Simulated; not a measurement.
# GaP/AlP: band offsets and transmission through a thin layer, part 4 of 6

Aim: the band alignment of GaP/AlP and what a thin layer of the second crystal passes. The lead is GaP zinc blende(001) and the layer set into it AlP zinc blende(001), on a common net of side 3.896 Å (+0.0 % and +0.0 % against typed lattice constants near PBE's). Layer spacings come from each crystal relaxed along the normal on that net, and the joins take bond lengths estimated from both crystals. The first steps treat the bulk crystals alone.

PBE DFT, plane waves, PAW files (the session's first sound run).

So far. Step 9 (T(E) of the stack, stack GaP 14 / AlP 8, barrier …): At the listed wavevectors the lead's channels close after +0.06 eV and open again at +1.68 eV (grid energies). At +1.88 eV, 0.2 eV over the upper of these grid energies, the mean transmission is 0.50, and at -0.14 eV it is 0.46. In the worse lead the potential repeats within 0.7 meV, which the program lets pass.

**10. T(E) of the stack, stack GaP 14 / AlP 10, barrier thickness 13.75 Å**

Level of this step: PBE DFT, plane waves, PAW files; ballistic transmission by layer matching, the first crystal as both leads.

System of this step: GaP (14) / AlP (10). The cell holds 24 atoms: 12 P, 7 Ga and 5 Al. Cell: a = 3.896 Å, b = 3.896 Å, c = 33.012 Å, α = 90.0°, β = 90.0°, γ = 90.0°. Regions: 0: GaP, 14 atoms (7 P and 7 Ga); 1: AlP, 10 atoms (5 P and 5 Al). The structure's axis is c.

A thicker layer on the same net, with the same lead.

Contents of input.yaml:

```yaml
crystal:
  lattice:
    - [3.8961583643, 0.0, 0.0]
    - [0.0, 3.8961583643, 0.0]
    - [0.0, 0.0, 33.0122834804]
  atoms:
    - { symbol: P, position: [0.5, 0.0, 0.0] }
    - { symbol: Ga, position: [0.5, 0.5, 0.0416549347] }
    - { symbol: P, position: [0.0, 0.5, 0.0833098693] }
    - { symbol: Ga, position: [0.0, 0.0, 0.124964804] }
    - { symbol: P, position: [0.5, 0.0, 0.1666197386] }
    - { symbol: Ga, position: [0.5, 0.5, 0.2082746733] }
    - { symbol: P, position: [0.0, 0.5, 0.2499296079] }
    - { symbol: Ga, position: [0.0, 0.0, 0.2915845426] }
    - { symbol: P, position: [0.5, 0.0, 0.3332394772] }
    - { symbol: Ga, position: [0.5, 0.5, 0.3748944119] }
    - { symbol: P, position: [0.0, 0.5, 0.4165493465] }
    - { symbol: Ga, position: [0.0, 0.0, 0.4582042812] }
    - { symbol: P, position: [0.5, 0.0, 0.4998592159] }
    - { symbol: Ga, position: [0.5, 0.5, 0.5415141505] }
    - { symbol: P, position: [0.0, 0.5, 0.5834452487] }
    - { symbol: Al, position: [0.0, 0.0, 0.6251284502] }
    - { symbol: P, position: [0.5, 0.0, 0.6668116518] }
    - { symbol: Al, position: [0.5, 0.5, 0.7084948534] }
    - { symbol: P, position: [0.0, 0.5, 0.750178055] }
    - { symbol: Al, position: [0.0, 0.0, 0.7918612566] }
    - { symbol: P, position: [0.5, 0.0, 0.8335444581] }
    - { symbol: Al, position: [0.5, 0.5, 0.8752276597] }
    - { symbol: P, position: [0.0, 0.5, 0.9169108613] }
    - { symbol: Al, position: [0.0, 0.0, 0.9585940629] }
kpoints:
  mp_grid: { grid: [6, 6, 1] }
scf:
  occupations: { method: fixed }
  max_iter: 120
hamiltonian:
  xc: pbe
output:
  eigenvalues: true
  transmission:
    leads: [[6, 8]]
    kpoints: [[0.0, 0.0]]
    e_range: [-1.5, 3.6]
    de: 0.06
  write_potential: true
  write_density: true
  volumetric_format: npy
```

The run is started by

```
dft run input.yaml --threads 8 --pin off --max-ram 20480MiB --backend cpu --events-out ev --progress --plain --runs-dir out
```

Numbers of over 12 decimals in the logs are rounded to 6 here.

The program printed:

```text
[...]
Crystal: 24 atoms, lattice volume = 501.128 Å³
Basis set: ecut = 420 eV, 9887 PW (Γ)
Bands: 107, of which v1, the nominal top of the filled ones, is band 83 counted from 1 (82 counted from 0)
Symmetry: 4 space group operations
[...]
k-points: 16 of 36
[...]
k-point 15: bands = [... 79 lower, 3.5546, 3.5562, 3.5595, 3.5615, 7.4718, 7.4798, 7.9296, 8.0783, ... 20 higher]
--- Transmission ---
  basis      : 137 plane waves across, 51 finite elements along
  points     : 1, as listed
[...]
channels       : 0.000000e0 a spin
[...]
slowest decay  : 0.0954 /Å at (0.0000, 0.0000)
  junction   : crystal 0 to crystal 0, 10.31 to 40.57 Å
    transmission   : 0.000000e0 a spin
[...]
[key lines of the parts left out:]
SCF converged after 8 iterations
Free energy (F): -38249.076207 eV
Fermi energy:    5.999545 eV
```

Elapsed: 19 s, on 8 threads of Arm Neoverse V2, shared host; peak memory 2.3 GiB; 2.4 min of CPU time.

One spin. The transmission, mean over the listed wavevectors by energy, zero at the highest filled level on the SCF mesh:

energy (eV), transmission, mean over the listed wavevectors and a bar:
```
    -1.50       2.86 #############################
    -1.38       2.95 ##############################
    -1.26       2.97 ##############################
    -1.20       2.95 ##############################
    -1.08       2.85 #############################
    -0.96       2.74 ############################
    -0.84       2.69 ###########################
    -0.66       2.61 ##########################
    -0.54       1.94 ####################
    -0.42       1.03 ##########
    -0.24       0.39 ####
    -0.12       0.22 ##
     0.00       0.11 #
     0.18       0.00 
     0.30       0.00 
     0.42       0.00 
     0.54       0.00 
     0.72       0.00 
     0.84       0.00 
     0.96       0.00 
     1.14       0.00 
     1.26       0.00 
     1.38       0.00 
     1.56       0.00 
     1.68       0.00 
     1.80       0.24 ##
     1.92       1.00 ##########
     2.10       1.38 ##############
     2.22       1.68 #################
     2.34       1.87 ###################
     2.40       1.89 ###################
     2.52       1.87 ###################
     2.64       1.87 ###################
     2.76       1.86 ###################
     2.94       1.44 ##############
     3.06       0.98 ##########
     3.18       0.98 ##########
     3.30       1.00 ##########
     3.48       1.00 ##########
     3.60       2.55 ##########################
```

At the listed wavevectors the lead's channels close after +0.06 eV and open again at +1.74 eV (grid energies). At +1.94 eV, 0.2 eV over the upper of these grid energies, the mean transmission is 1.1, and at -0.14 eV it is 0.25. In the worse lead the potential repeats within 0.6 meV, which the program lets pass.

**11. Transmission through the layer, stack GaP 14 / AlP 12, barrier thickness 16.5 Å**

System of this step: GaP (14) / AlP (12). The cell holds 26 atoms: 13 P, 7 Ga and 6 Al. Cell: a = 3.896 Å, b = 3.896 Å, c = 35.870 Å, α = 86.9°, β = 86.9°, γ = 90.0°. Regions: 0: GaP, 14 atoms (7 P and 7 Ga); 1: AlP, 12 atoms (6 P and 6 Al). The structure's axis is c.

A thicker layer on the same net, with the same lead.

Contents of input.yaml:

```yaml
crystal:
  lattice:
    - [3.8961583643, 0.0, 0.0]
    - [0.0, 3.8961583643, 0.0]
    - [1.9480791822, 1.9480791822, 35.7643988142]
  atoms:
    - { symbol: P, position: [0.5, 0.0, 0.0] }
    - { symbol: Ga, position: [0.4807752324, 0.4807752324, 0.0384495352] }
    - { symbol: P, position: [-0.0384495352, 0.4615504648, 0.0768990704] }
    - { symbol: Ga, position: [-0.0576743028, -0.0576743028, 0.1153486056] }
    - { symbol: P, position: [0.4231009296, -0.0768990704, 0.1537981408] }
    - { symbol: Ga, position: [0.403876162, 0.403876162, 0.192247676] }
    - { symbol: P, position: [-0.1153486056, 0.3846513944, 0.2306972112] }
    - { symbol: Ga, position: [-0.1345733732, -0.1345733732, 0.2691467464] }
    - { symbol: P, position: [0.3462018592, -0.1537981408, 0.3075962816] }
    - { symbol: Ga, position: [0.3269770916, 0.3269770916, 0.3460458168] }
    - { symbol: P, position: [-0.192247676, 0.307752324, 0.384495352] }
    - { symbol: Ga, position: [-0.2114724436, -0.2114724436, 0.4229448872] }
    - { symbol: P, position: [0.2693027888, -0.2306972112, 0.4613944224] }
    - { symbol: Ga, position: [0.2500780212, 0.2500780212, 0.4998439576] }
    - { symbol: P, position: [-0.2692742026, 0.2307257974, 0.5385484052] }
    - { symbol: Al, position: [-0.2885120161, -0.2885120161, 0.5770240321] }
    - { symbol: P, position: [0.1922501705, -0.3077498295, 0.6154996591] }
    - { symbol: Al, position: [0.173012357, 0.173012357, 0.653975286] }
    - { symbol: P, position: [-0.3462254565, 0.1537745435, 0.692450913] }
    - { symbol: Al, position: [-0.36546327, -0.36546327, 0.73092654] }
    - { symbol: P, position: [0.1152989165, -0.3847010835, 0.7694021669] }
    - { symbol: Al, position: [0.0960611031, 0.0960611031, 0.8078777939] }
    - { symbol: P, position: [-0.4231767104, 0.0768232896, 0.8463534208] }
    - { symbol: Al, position: [-0.4424145239, -0.4424145239, 0.8848290478] }
    - { symbol: P, position: [0.0383476626, -0.4616523374, 0.9233046747] }
    - { symbol: Al, position: [0.0191098492, 0.0191098492, 0.9617803017] }
kpoints:
  mp_grid: { grid: [6, 6, 1] }
scf:
  occupations: { method: fixed }
  max_iter: 120
hamiltonian:
  xc: pbe
output:
  eigenvalues: true
  transmission:
    leads: [[6, 8]]
    kpoints: [[0.0, 0.0]]
    e_range: [-1.5, 3.6]
    de: 0.06
  write_potential: true
  write_density: true
  volumetric_format: npy
```

The program printed:

```text
[...]
Crystal: 26 atoms, lattice volume = 542.905 Å³
Basis set: ecut = 420 eV, 10723 PW (Γ)
Bands: 113, of which v1, the nominal top of the filled ones, is band 87 counted from 1 (86 counted from 0)
Symmetry: 1 space group operations
k-points: 20 of 36 (time reversal used)
[...]
k-point 19: bands = [... 83 lower, 3.4502, 3.4614, 3.4965, 3.4965, 7.3682, 7.4053, 7.7432, 7.9019, ... 22 higher]
--- Transmission ---
  basis      : 137 plane waves across, 55 finite elements along
  points     : 1, as listed
[...]
channels       : 0.000000e0 a spin
[...]
slowest decay  : 0.0953 /Å at (0.0000, 0.0000)
  junction   : crystal 0 to crystal 0, 10.31 to 43.32 Å
    transmission   : 0.000000e0 a spin
[...]
[key lines of the parts left out:]
SCF converged after 8 iterations
Free energy (F): -39543.518333 eV
Fermi energy:    5.933268 eV
```

It took 26 s on 8 threads; peak memory 2.7 GiB.

One spin. The transmission, mean over the listed wavevectors by energy, zero at the highest filled level on the SCF mesh:

```
energy (eV)  transmission, mean over the listed wavevectors
      -1.50                                            2.80
      -1.32                                            2.76
      -1.14                                            2.93
      -1.08                                            2.96
      -0.96                                            2.89
      -0.78                                            2.61
      -0.60                                            2.58
      -0.42                                           0.910
      -0.24                                           0.234
      -0.12                                           0.119
       0.00                                          0.0537
       0.06                                          0.0264
       0.24                                               0
       0.42                                               0
       0.60                                               0
       0.78                                               0
       0.96                                               0
       1.14                                               0
       1.32                                               0
       1.50                                               0
       1.68                                               0
       1.86                                           0.872
       2.04                                           0.990
       2.22                                            1.63
       2.34                                            1.94
       2.40                                            1.94
       2.52                                            1.90
       2.70                                            1.82
       2.88                                            1.71
       3.06                                           0.998
       3.24                                           1.000
       3.42                                           1.000
       3.60                                            2.52
```

At the listed wavevectors the lead's channels close after +0.06 eV and open again at +1.74 eV (grid energies). At +1.94 eV, 0.2 eV over the upper of these grid energies, the mean transmission is 0.78, and at -0.14 eV it is 0.13. In the worse lead the potential repeats within 0.7 meV, which the program lets pass.

**12. T(E) of the stack, stack GaP 14 / AlP 14, barrier thickness 19.26 Å**

System of this step: GaP (14) / AlP (14). The cell holds 28 atoms: 14 P, 7 Ga and 7 Al. Cell: a = 3.896 Å, b = 3.896 Å, c = 38.517 Å, α = 90.0°, β = 90.0°, γ = 90.0°. Regions: 0: GaP, 14 atoms (7 P and 7 Ga); 1: AlP, 14 atoms (7 P and 7 Al). The structure's axis is c.

A thicker layer on the same net, with the same lead.

Contents of input.yaml:

```yaml
crystal:
  lattice:
    - [3.8961583643, 0.0, 0.0]
    - [0.0, 3.8961583643, 0.0]
    - [0.0, 0.0, 38.516514148]
  atoms:
    - { symbol: P, position: [0.5, 0.0, 0.0] }
    - { symbol: Ga, position: [0.5, 0.5, 0.0357022057] }
    - { symbol: P, position: [0.0, 0.5, 0.0714044114] }
    - { symbol: Ga, position: [0.0, 0.0, 0.1071066171] }
    - { symbol: P, position: [0.5, 0.0, 0.1428088228] }
    - { symbol: Ga, position: [0.5, 0.5, 0.1785110285] }
    - { symbol: P, position: [0.0, 0.5, 0.2142132342] }
    - { symbol: Ga, position: [0.0, 0.0, 0.2499154399] }
    - { symbol: P, position: [0.5, 0.0, 0.2856176456] }
    - { symbol: Ga, position: [0.5, 0.5, 0.3213198514] }
    - { symbol: P, position: [0.0, 0.5, 0.3570220571] }
    - { symbol: Ga, position: [0.0, 0.0, 0.3927242628] }
    - { symbol: P, position: [0.5, 0.0, 0.4284264685] }
    - { symbol: Ga, position: [0.5, 0.5, 0.4641286742] }
    - { symbol: P, position: [0.0, 0.5, 0.500067578] }
    - { symbol: Al, position: [0.0, 0.0, 0.5357940112] }
    - { symbol: P, position: [0.5, 0.0, 0.5715204443] }
    - { symbol: Al, position: [0.5, 0.5, 0.6072468774] }
    - { symbol: P, position: [0.0, 0.5, 0.6429733105] }
    - { symbol: Al, position: [0.0, 0.0, 0.6786997437] }
    - { symbol: P, position: [0.5, 0.0, 0.7144261768] }
    - { symbol: Al, position: [0.5, 0.5, 0.7501526099] }
    - { symbol: P, position: [0.0, 0.5, 0.785879043] }
    - { symbol: Al, position: [0.0, 0.0, 0.8216054762] }
    - { symbol: P, position: [0.5, 0.0, 0.8573319093] }
    - { symbol: Al, position: [0.5, 0.5, 0.8930583424] }
    - { symbol: P, position: [0.0, 0.5, 0.9287847755] }
    - { symbol: Al, position: [0.0, 0.0, 0.9645112087] }
kpoints:
  mp_grid: { grid: [6, 6, 1] }
scf:
  occupations: { method: fixed }
  max_iter: 120
hamiltonian:
  xc: pbe
output:
  eigenvalues: true
  transmission:
    leads: [[6, 8]]
    kpoints: [[0.0, 0.0]]
    e_range: [-1.5, 3.6]
    de: 0.06
  write_potential: true
  write_density: true
  volumetric_format: npy
```

The program printed:

```text
[...]
Crystal: 28 atoms, lattice volume = 584.683 Å³
Basis set: ecut = 420 eV, 11529 PW (Γ)
Bands: 119, of which v1, the nominal top of the filled ones, is band 91 counted from 1 (90 counted from 0)
Symmetry: 4 space group operations
[...]
k-points: 16 of 36
[...]
k-point 15: bands = [... 87 lower, 3.4407, 3.4423, 3.4450, 3.4465, 7.2891, 7.2941, 7.7371, 7.7486, ... 24 higher]
--- Transmission ---
  basis      : 137 plane waves across, 60 finite elements along
  points     : 1, as listed
[...]
channels       : 0.000000e0 a spin
[...]
slowest decay  : 0.0952 /Å at (0.0000, 0.0000)
  junction   : crystal 0 to crystal 0, 10.31 to 46.08 Å
    transmission   : 0.000000e0 a spin
[...]
[key lines of the parts left out:]
SCF converged after 8 iterations
Free energy (F): -40837.960004 eV
Fermi energy:    5.877239 eV
```

Run time: 24 s. Hardware: 8 threads; peak memory 2.9 GiB.

At the listed wavevectors the lead's channels close after +0.06 eV and open again at +1.74 eV (grid energies). At +1.94 eV, 0.2 eV over the upper of these grid energies, the mean transmission is 0.70, and at -0.14 eV it is 0.074. In the worse lead the potential repeats within 0.7 meV, which the program lets pass.

**13. Transmission through the layer, stack GaP 14 / AlP 16, barrier thickness 22.01 Å**

System of this step: GaP (14) / AlP (16). The cell holds 30 atoms: 15 P, 7 Ga and 8 Al. Cell: a = 3.896 Å, b = 3.896 Å, c = 41.360 Å, α = 87.3°, β = 87.3°, γ = 90.0°. Regions: 0: GaP, 14 atoms (7 P and 7 Ga); 1: AlP, 16 atoms (8 P and 8 Al). The structure's axis is c.

A thicker layer on the same net, with the same lead.

Contents of input.yaml:

```yaml
crystal:
  lattice:
    - [3.8961583643, 0.0, 0.0]
    - [0.0, 3.8961583643, 0.0]
    - [1.9480791822, 1.9480791822, 41.2686294818]
  atoms:
    - { symbol: P, position: [0.5, 0.0, 0.0] }
    - { symbol: Ga, position: [0.4833393485, 0.4833393485, 0.0333213031] }
    - { symbol: P, position: [-0.0333213031, 0.4666786969, 0.0666426062] }
    - { symbol: Ga, position: [-0.0499819546, -0.0499819546, 0.0999639093] }
    - { symbol: P, position: [0.4333573938, -0.0666426062, 0.1332852124] }
    - { symbol: Ga, position: [0.4166967423, 0.4166967423, 0.1666065155] }
    - { symbol: P, position: [-0.0999639093, 0.4000360907, 0.1999278186] }
    - { symbol: Ga, position: [-0.1166245608, -0.1166245608, 0.2332491216] }
    - { symbol: P, position: [0.3667147876, -0.1332852124, 0.2665704247] }
    - { symbol: Ga, position: [0.3500541361, 0.3500541361, 0.2998917278] }
    - { symbol: P, position: [-0.1666065155, 0.3333934845, 0.3332130309] }
    - { symbol: Ga, position: [-0.183267167, -0.183267167, 0.366534334] }
    - { symbol: P, position: [0.3000721814, -0.1999278186, 0.3998556371] }
    - { symbol: Ga, position: [0.2834115299, 0.2834115299, 0.4331769402] }
    - { symbol: P, position: [-0.2333595783, 0.2666404217, 0.4667191566] }
    - { symbol: Al, position: [-0.2500315357, -0.2500315357, 0.5000630714] }
    - { symbol: P, position: [0.2332965069, -0.2667034931, 0.5334069862] }
    - { symbol: Al, position: [0.2166245495, 0.2166245495, 0.5667509011] }
    - { symbol: P, position: [-0.300047408, 0.199952592, 0.6000948159] }
    - { symbol: Al, position: [-0.3167193654, -0.3167193654, 0.6334387307] }
    - { symbol: P, position: [0.1666086772, -0.3333913228, 0.6667826456] }
    - { symbol: Al, position: [0.1499367198, 0.1499367198, 0.7001265604] }
    - { symbol: P, position: [-0.3667352376, 0.1332647624, 0.7334704753] }
    - { symbol: Al, position: [-0.383407195, -0.383407195, 0.7668143901] }
    - { symbol: P, position: [0.0999208475, -0.4000791525, 0.8001583049] }
    - { symbol: Al, position: [0.0832488901, 0.0832488901, 0.8335022198] }
    - { symbol: P, position: [-0.4334230673, 0.0665769327, 0.8668461346] }
    - { symbol: Al, position: [-0.4500950247, -0.4500950247, 0.9001900494] }
    - { symbol: P, position: [0.0332330179, -0.4667669821, 0.9335339643] }
    - { symbol: Al, position: [0.0165610604, 0.0165610604, 0.9668778791] }
kpoints:
  mp_grid: { grid: [6, 6, 1] }
scf:
  occupations: { method: fixed }
  max_iter: 120
hamiltonian:
  xc: pbe
output:
  eigenvalues: true
  dos: { projected: true, e_range: [-5, 7], de: 0.05 }
  transmission:
    leads: [[6, 8]]
    kpoints: [[0.0, 0.0]]
    e_range: [-1.5, 3.6]
    de: 0.06
  write_potential: true
  write_density: true
  volumetric_format: npy
checkpoint:
  write: b16.run
  compress: false
  write_wavefunctions: false
```

The program printed:

```text
[...]
Crystal: 30 atoms, lattice volume = 626.460 Å³
Basis set: ecut = 420 eV, 12357 PW (Γ)
Bands: 125, of which v1, the nominal top of the filled ones, is band 95 counted from 1 (94 counted from 0)
Symmetry: 1 space group operations
k-points: 20 of 36 (time reversal used)
[...]
k-point 19: bands = [... 91 lower, 3.3649, 3.3735, 3.3980, 3.3981, 7.2167, 7.2392, 7.5279, 7.6121, ... 26 higher]
--- Transmission ---
  basis      : 137 plane waves across, 64 finite elements along
  points     : 1, as listed
[...]
channels       : 0.000000e0 a spin
[...]
slowest decay  : 0.0952 /Å at (0.0000, 0.0000)
  junction   : crystal 0 to crystal 0, 10.31 to 48.83 Å
    transmission   : 0.000000e0 a spin
[...]
[key lines of the parts left out:]
SCF converged after 8 iterations
Free energy (F): -42132.401491 eV
Fermi energy:    5.829093 eV
```

Elapsed: 34 s, on 8 threads; peak memory 3.4 GiB.

At the listed wavevectors the lead's channels close after +0.06 eV and open again at +1.74 eV (grid energies). At +1.94 eV, 0.2 eV over the upper of these grid energies, the mean transmission is 0.99, and at -0.14 eV it is 0.041. In the worse lead the potential repeats within 0.7 meV, which the program lets pass.

[end of part 4 of 6]

[Logs are printed without paths, hosts, clocks, repeated set-up lines and the standing remarks that a program may print on its own settings, such as how far it seeks lower states.]

[Hosts, paths, dates, database ids (printed as entryN), source tags and the programs' standing remarks are cut or masked in the printed files.]
